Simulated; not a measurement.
Planning a run of the program on Hf2GaCNO2 (heterobilayer). The input:

```yaml
crystal:
  lattice:
    - [3.240187244, 0.0, 0.0]
    - [-1.620093622, 2.8060844663, 0.0]
    - [0.0, 0.0, 39.4]
  atoms:
    - { symbol: Ga, position: [0.3333333333, 0.6666666667, 0.3971638981] }
    - { symbol: "N", position: [0.6666666667, 0.3333333333, 0.3969988361] }
    - { symbol: C, position: [0.3333333333, 0.6666666667, 0.5439103617] }
    - { symbol: Hf, position: [0.6666666667, 0.3333333333, 0.5789015453] }
    - { symbol: Hf, position: [0.0, 0.0, 0.5089516629] }
    - { symbol: O, position: [0.0, 0.0, 0.6030011639] }
    - { symbol: O, position: [0.6666666667, 0.3333333333, 0.4848853818] }
  periodic: [true, true, false]
kpoints:
  mp_grid: { grid: [6, 6, 1] }
  band_path:
    path: [[0.0, 0.0, 0.0], [0.5, 0.0, 0.0], [0.3333333333, 0.3333333333, 0.0]]
    npoints: 1
hamiltonian:
  xc: hse06
  pseudopotentials: { kind: paw, paw: { folder: soft_1 } }
scf:
  occupations: { method: fixed }
  n_extra_bands: 6
output:
  eigenvalues: true
```

```sh
dft run input.yaml --threads 4 --pin off --max-ram 17510MiB --backend cpu --events-out ev --progress --plain --runs-dir out
```

Q: How long will it take on 4 threads of Arm Neoverse V1, shared host, and how much memory?

It took 2.6 min; on shared hardware allow 77 s to 5.1 min. Peak host memory was 6.2 GiB. The sizes that set the cost: 7151 plane waves a state, 7 irreducible k points and 26 SCF cycles.

Exact exchange couples every pair of k points and filled bands, so it costs far more than a semilocal run.

[Paths, hosts, dates, memory and timing lines, banners, echoed tables and standing remarks are left out of the program output.]

[Logs are printed without paths, hosts, clocks, repeated set-up lines and the standing remarks that a program may print on its own settings, such as how far it seeks lower states.]

[Runs of the session that timed out or met a known fault of the program may be left out.]

[Cells called generated may have been cut or substituted from an entry of the Crystallography Open Database or the Materials Project.]

[Hosts, paths, dates, database ids (printed as entryN), source tags and the programs' standing remarks are cut or masked in the printed files.]
